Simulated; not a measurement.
## Photoemission of OH on a BN sheet in every 6 sites

Wanted: the XPS lines and the band structure of OH on a BN sheet in every 6 sites.

Method: DFT, PBEsol, plane-wave PAW, default files, scalar-relativistic, in the first sound run; inputs show where later runs differ.

## (1) The structure

The cell holds 2 atoms: 1 B and 1 N. Its edges and angles: a = 2.512 Å, b = 2.512 Å, c = 16.000 Å, α = 90.0°, β = 90.0°, γ = 120.0°. It derives from BN. Vacuum lies along c.

As a file:

```cif
data_structure
_symmetry_space_group_name_H-M 'P 1'
_symmetry_Int_Tables_number 1
_cell_length_a 2.5120
_cell_length_b 2.5120
_cell_length_c 16.0000
_cell_angle_alpha 90.000
_cell_angle_beta 90.000
_cell_angle_gamma 120.000
_cell_volume 87.44
loop_
_atom_site_label
_atom_site_type_symbol
_atom_site_fract_x
_atom_site_fract_y
_atom_site_fract_z
_atom_site_occupancy
B1 B 0.33333 0.66667 0.50000 1
N2 N 0.66667 0.33333 0.50000 1
```

## (2) The plain sheet

The plain sheet, as typed and not relaxed, is the reference.

input.yaml

```yaml
crystal:
  lattice:
    - [2.512, 0.0, 0.0]
    - [-1.256, 2.1754558143, 0.0]
    - [0.0, 0.0, 16.0]
  atoms:
    - { symbol: B, position: [0.3333333333, 0.6666666667, 0.5] }
    - { symbol: "N", position: [0.6666666667, 0.3333333333, 0.5] }
kpoints:
  mp_grid: { grid: [30, 30, 1] }
  band_path:
    path:
      - [0.3333333333333, 0.3333333333333, 0.0]
      - [0.0, 0.0, 0.0]
      - [0.5, 0.0, 0.0]
      - [0.3333333333333, 0.3333333333333, 0.0]
    npoints: 20
scf:
  occupations: { method: fermi_dirac, width: 0.03 }
  n_extra_bands: 8
hamiltonian:
  xc: pbesol
  pseudopotentials: { kind: paw }
output:
  forces: true
  write_potential: true
  volumetric_format: []
  efg: { contact_densities: true }
  dos:
    projected: true
    de: 0.05
    e_range: [-30, 12]
    method: { smearing: { sigma: 0.1, scheme: gaussian } }
  fatbands: true
```

The run is started by

```bash
> dft run input.yaml --threads 4 --pin off --max-ram 6144MiB --backend cpu --events-out ev --progress --plain --runs-dir out
```

Numbers of over 12 decimals in the logs are rounded to 6 here.

Output:

```text
scf.n_extra_bands = 8 over 4 filled bands (N_el = 8.0): the run solves 12 bands
Engine: dft, aarch64-unknown-linux-gnu
Pseudopotentials: kind: paw
Pseudopotential: B, paw, valence charge 3, recommended cutoff 420 eV (normal), B.paw
Pseudopotential: N, paw, valence charge 5, recommended cutoff 420 eV (normal), N.paw
Functional definition: PBEsol
  exchange = pbesol_x
  correlation = pbesol_c
Crystal: 2 atoms, lattice volume = 87.436 Å³
Basis set: ecut = 420 eV, 1727 PW (Γ), exchange–correlation on 36×36×216 points (8 copies of the dense FFT grid, shifted against one another)
Bands: 12, of which v1, the nominal top of the filled ones, is band 4 counted from 1 (3 counted from 0)
Symmetry: 12 space group operations
Space group: P-6m2 (ITA 187), of the structure as read, at distance tolerance 4.4e-5 Å
k-points: 91 of 900 (time reversal used)
Non-local potential: B, projectors of the file, l = 0: 2, l = 1: 2, l = 2: 1
Non-local potential: N, projectors of the file, l = 0: 2, l = 1: 2, l = 2: 1
PAW form: soft (Blöchl's): semilocal exchange-correlation on the pseudo side does not see the compensation charge
PAW frozen core: B, regenerated for the run's functional, and the local potential with it (the file was generated under x = pbe(κ = 0.804, μ = 0.219515), c = pbe(β = 0.066725))
PAW frozen core: N, regenerated for the run's functional, and the local potential with it (the file was generated under x = pbe(κ = 0.804, μ = 0.219515), c = pbe(β = 0.066725))
PAW one-centre angular grid: B, 110 points (default); XC on 64 Gauss nodes
PAW one-centre angular grid: N, 110 points (default); XC on 64 Gauss nodes
Initial density: superposition of atomic densities (neutral atoms: chi_scale 0, normalization atom), corrected by the library's trained network
Initial wavefunctions: pseudopotential atomic-orbital guess
Functional: x = pbesol(κ = 0.804, μ = 0.123457), c = pbesol(β = 0.046)
SCF iter   1: F=—  HF=-533.768684 eV  |F-HF|=—  |Δ(HF+E_count)|=         —  Δρ=4.55e-3  dr2=1.33e-2  ethr=1.77e-3  ⟨swp⟩=6.0  Hψ=7008  notcnv=0  defer=18
preconditioner: auto → none  [insulator: Δε(μ)=4.501 eV  Ē_g=17.804 eV  σ=0.030 eV  W_gap=1.00  n_scr=8 (ndim 8)  ℏωp=11.2 eV  f_vac=0.747  D(μ)=0.00/eV (n_scr^D=0)  ε∞_Penn≈1.4]
SCF iter   2: F=—  HF=-533.767319 eV  |F-HF|=—  |Δ(HF+E_count)|=   1.36e-3  Δρ=1.64e-3  dr2=1.70e-3  ethr=1.66e-4  ⟨swp⟩=2.6  Hψ=2673  notcnv=0  defer=191
SCF iter   3: F=—  HF=-533.767093 eV  |F-HF|=—  |Δ(HF+E_count)|=   2.26e-4  Δρ=6.51e-4  dr2=1.64e-4  ethr=2.12e-5  ⟨swp⟩=2.0  Hψ=1669  notcnv=0  defer=191
SCF iter   4: F=—  HF=-533.767225 eV  |F-HF|=—  |Δ(HF+E_count)|=   1.32e-4  Δρ=5.56e-5  dr2=2.02e-6  ethr=2.05e-6  ⟨swp⟩=2.9  Hψ=1659  notcnv=0  defer=191
SCF iter   5: F=—  HF=-533.767235 eV  |F-HF|=—  |Δ(HF+E_count)|=   9.32e-6  Δρ=1.10e-5  dr2=7.01e-8  ethr=2.52e-8  ⟨swp⟩=2.2  Hψ=1607  notcnv=0  defer=191
SCF iter   6: F=-533.767235 eV  HF=-533.767235 eV  |F-HF|=2.82e-9  |Δ(HF+E_count)|=   5.34e-7  Δρ=1.43e-6  dr2=8.20e-10  ethr=8.76e-10  ⟨swp⟩=12.6  Hψ=8431  notcnv=0
SCF 1 converged in 6 iterations: F = -533.767235 eV  dr2 = 8.20e-10
  greatest PAW one-centre occupation: 0.794 electrons in one spin orbital (limit 2), on the N atom at site 1 (counted from 0), in its partial waves of l = 0
NSCF: frozen V_eff on 61 k-points
WARN: The output density's exchange-correlation potential varies sharply where the density is thin. Do not read a vacuum level from v_tot or v_xc, or from such a field of the output density. On a cell that repeats whose density bears no net charge and no dipole along the vacuum's axis use v_es (v_loc + v_h of the components); under efield.dipole_correction with no amplitude use v_es + v_field, which holds any externa [...]
SCF converged after 6 iterations
Free energy (F): -533.767235 eV
Harris-Foulkes:  -533.767235 eV  (|F-HF|=2.82e-9)
Internal energy: -533.767235 eV  (E = F + TS)
E sigma→0 (E₀):  -533.767235 eV
Fermi energy:    -1.412793 eV
--- Per-component energies (eV) ---
  E_band       = -86.537746
  E_kinetic    = 182.213138
  E_local      = -2516.889471  (includes V_loc(G=0)·N_el)
  E_nonlocal   = 57.876841
  E_hartree    = 1163.267637
  E_xc         = -91.002380
  E_vxc        = -113.365351  (∫ρ·V_xc dr)
  E_paw        = -198.869921  (= ΣΔE_a)
  E_vpaw       = -22.907733  (= ΣTr[D̂ρ^β])
  E_aug_tail   = 0.000097  (compensation charges beyond the density's cutoff)
  E_ewald      = 869.594014
  E_core_change = 0.042810  (= ΣΔE_core)
  E_smearing   = -0.000000  (= −TS)
  E_closure    = 0.000000  (closes the sum)
  Σ components = -533.767235   (vs F -533.767235, Δ=0.00e0)
--- Forces (eV/Å), atoms counted from 1 ---
  atom   1  B      0.00000000    -0.00000000     0.00000000
  atom   2  N      0.00000000     0.00000000     0.00000000
  max |Σ_I F_I| component: 5.46e-16 eV/Å
--- PAW observables at the nuclei: V_zz in 10²¹ V/m², potentials from the cell's mean, atoms counted from 1 ---
  atom   1  B  V_zz =    +2.747624   η = 0.0000   by run symmetry: allowed
            electrostatic potential = -313.551770 V   contact ρ = 482.079683 e/Å³
  atom   2  N  V_zz =    -0.181841   η = 0.0000   by run symmetry: allowed
            electrostatic potential = -503.190933 V   contact ρ = 1401.123511 e/Å³
--- Band table (eV; the first three rows and the last of 91) ---
  k-point 0: bands = [-21.2862, -8.9550, -5.0417, -5.0417, 1.1064, 2.0963, 2.5039, 4.1001, ... 4 higher]
  k-point 1: bands = [-21.2647, -8.9263, -5.1347, -5.0848, 1.1436, 2.1298, 2.5396, 4.1320, ... 4 higher]
  k-point 2: bands = [-21.2008, -8.8403, -5.4056, -5.2101, 1.2539, 2.2302, 2.6465, 4.2270, ... 4 higher]
  k-point 90: bands = [-17.6185, -11.6242, -10.8474, -3.7141, 0.9038, 8.5464, 9.5798, 10.8627, ... 4 higher]
```

Wall time 4.3 s (4 threads of Arm Neoverse V1, shared host); peak memory 0.46 GiB.

This step gave:

* free energy: -533.7672 eV
* Fermi energy: -1.413 eV
* symmetry operations: 12
* gap on the k-mesh: 4.618 eV
* zero of energy: valence-band maximum
* share of occupied states in no projected shell: 0.0064 of the occupied states in the window
* gap on the path: 4.618 eV
* least direct gap on the path: 4.618 eV
* valence top on path: 0 eV
* ionisation potential, upper face: 5.905 eV
* upper vacuum level less the lowest empty level (Kohn–Sham affinity): 1.288 eV
* ionisation potential, lower face: 5.905 eV

Electronic bands along the path, in eV, zero at the valence-band maximum; v1 is the highest filled band, c1 the lowest empty one:

| point | v3 | v2 | v1 | c1 | c2 |
| --- | --- | --- | --- | --- | --- |
| K | -7.91 | -7.13 | 0.00 | 4.62 | 12.26 |
| halfway | -5.50 | -3.91 | -3.19 | 7.43 | 7.70 |
| Γ | -5.24 | -1.33 | -1.33 | 4.82 | 5.81 |
| halfway | -5.08 | -3.69 | -2.94 | 6.76 | 7.51 |
| M | -8.87 | -4.12 | -0.91 | 4.73 | 9.62 |
| halfway | -8.56 | -5.46 | -0.54 | 4.77 | 11.49 |
| K | -7.91 | -7.13 | 0.00 | 4.62 | 12.26 |

Of the projections kept (B1, N2, not projected), the largest for each band there; the rest of the weight can lie on other orbitals:

| point | v3 | v2 | v1 | c1 | c2 |
| --- | --- | --- | --- | --- | --- |
| K | N2 0.58 | N2 0.69 | N2 0.99 | B1 0.99 | not projected 1.00 |
| Γ | N2 0.55 | N2 0.78 | N2 0.78 | not projected 0.74 | not projected 0.79 |
| M | N2 0.70 | N2 0.66 | N2 0.86 | B1 0.83 | B1 0.60 |
| K | N2 0.58 | N2 0.69 | N2 0.99 | B1 0.99 | not projected 1.00 |

The electronic bands as a text plot (rows in eV, shown from -8.0 to 10.6 only):

```
   10.2 |     ++                                       ++
    9.5 |       ++                               ++++++
    8.7 |         +                            ++
    7.9 |          ++++                    ++++
    7.1 |         +++++++               +++++++
    6.4 |       ++     +++++++     +++++++     ++
    5.6 |    +++         ++++ +++++  +++         ++
    4.8 |++++                ++++++++              ++++++++++++++
    4.0 |
    3.2 |
    2.5 |
    1.7 |
    0.9 |
    0.1 |***                                                  ***
   -0.6 |   **                                      **********
   -1.4 |     ***            ********            ***
   -2.2 |        **      *****      *****      **
   -3.0 |          **  ****           *  ******
   -3.7 |           *****              ***** ********
   -4.5 |         **   ****          *****           *****
   -5.3 |       **  ***    **********     **              *
   -6.1 |    ***   *                        *              ***
   -6.8 |****    **                          ***              ***
   -7.6 |********                               *               *
         K                      Γ                    M          K
```

From the valence-band maximum. Table of planar mean, electrostatic potential by z:

| z (Å) | planar mean, electrostatic potential (eV) |
| --- | --- |
| 0.0 | 5.91 |
| 0.5 | 5.91 |
| 1.0 | 5.91 |
| 1.5 | 5.91 |
| 2.0 | 5.91 |
| 2.5 | 5.91 |
| 3.0 | 5.91 |
| 3.5 | 5.91 |
| 4.0 | 5.91 |
| 4.5 | 5.91 |
| 5.0 | 5.90 |
| 5.5 | 5.89 |
| 6.0 | 5.83 |
| 6.5 | 5.51 |
| 7.0 | 3.66 |
| 7.5 | -7.52 |
| 8.0 | -23.3 |
| 8.5 | -7.52 |
| 9.0 | 3.66 |
| 9.5 | 5.51 |
| 10.0 | 5.83 |
| 10.5 | 5.89 |
| 11.0 | 5.90 |
| 11.5 | 5.91 |
| 12.0 | 5.91 |
| 12.5 | 5.91 |
| 13.0 | 5.91 |
| 13.5 | 5.91 |
| 14.0 | 5.91 |
| 14.5 | 5.91 |
| 15.0 | 5.91 |
| 15.5 | 5.91 |

The spectra weight each projected shell by its atomic cross section (Dirac–Hartree–Slater) and angular factor, for unpolarised light with the analyser at 54.7° from the beam. Broadening, on top of any smearing of the DOS itself: a Gaussian of 0.15 eV and a Lorentzian of 0.05 eV plus 0.08 times the binding energy (full widths), Fermi edge at 20 K. Each atom is damped by exp[−depth/(λ cos θ)], θ = 75° from the normal, λ from the universal curve. Curves are cut 10 eV under the photon energy, above any shell that the free atom's threshold puts out of reach, or at the lower edge of the window: 11.2 eV at 21.2 eV, 19.3 eV at 40.8 eV, 19.3 eV at 100 eV, 19.3 eV at 1486.7 eV and 19.3 eV at 5414.7 eV. Dipole terms alone, which is rough above 3 keV; no background, satellites or final-state effects.

How the area divides among the shells (%):

| shell | 21.2 eV | 40.8 eV | 100 eV | 1486.7 eV | 5414.7 eV |
| --- | --- | --- | --- | --- | --- |
| B 2s | 1.9 | 4.2 | 6.7 | 10.2 | 9.6 |
| B 2p | 14.5 | 9.8 | 4.9 | 0.5 | 0.1 |
| N 2s | 0.0 | 8.3 | 24.1 | 75.9 | 86.1 |
| N 2p | 83.6 | 77.7 | 64.3 | 13.4 | 4.2 |

Cross sections used, in Mb an electron:

| shell | 21.2 eV | 40.8 eV | 100 eV | 1486.7 eV | 5414.7 eV |
| --- | --- | --- | --- | --- | --- |
| B 2s | 0.80 | 0.48 | 0.12 | 1.4e-4 | 2.8e-6 |
| B 2p | 1.6 | 0.36 | 0.027 | 2.4e-6 | 1.4e-8 |
| N 2s | - | 0.52 | 0.23 | 5.8e-4 | 1.4e-5 |
| N 2p | 3.1 | 1.3 | 0.17 | 2.8e-5 | 1.8e-7 |

(Continued in part 2 of 5.)

[Logs are printed without paths, hosts, clocks, repeated set-up lines and the standing remarks that a program may print on its own settings, such as how far it seeks lower states.]

[Hosts, paths, dates, database ids (printed as entryN), source tags and the programs' standing remarks are cut or masked in the printed files.]

[Maps of the electrostatic potential energy from the program leave out the sawtooth potential of an applied field or a dipole correction, so their vacuum need not be flat; work functions include it.]
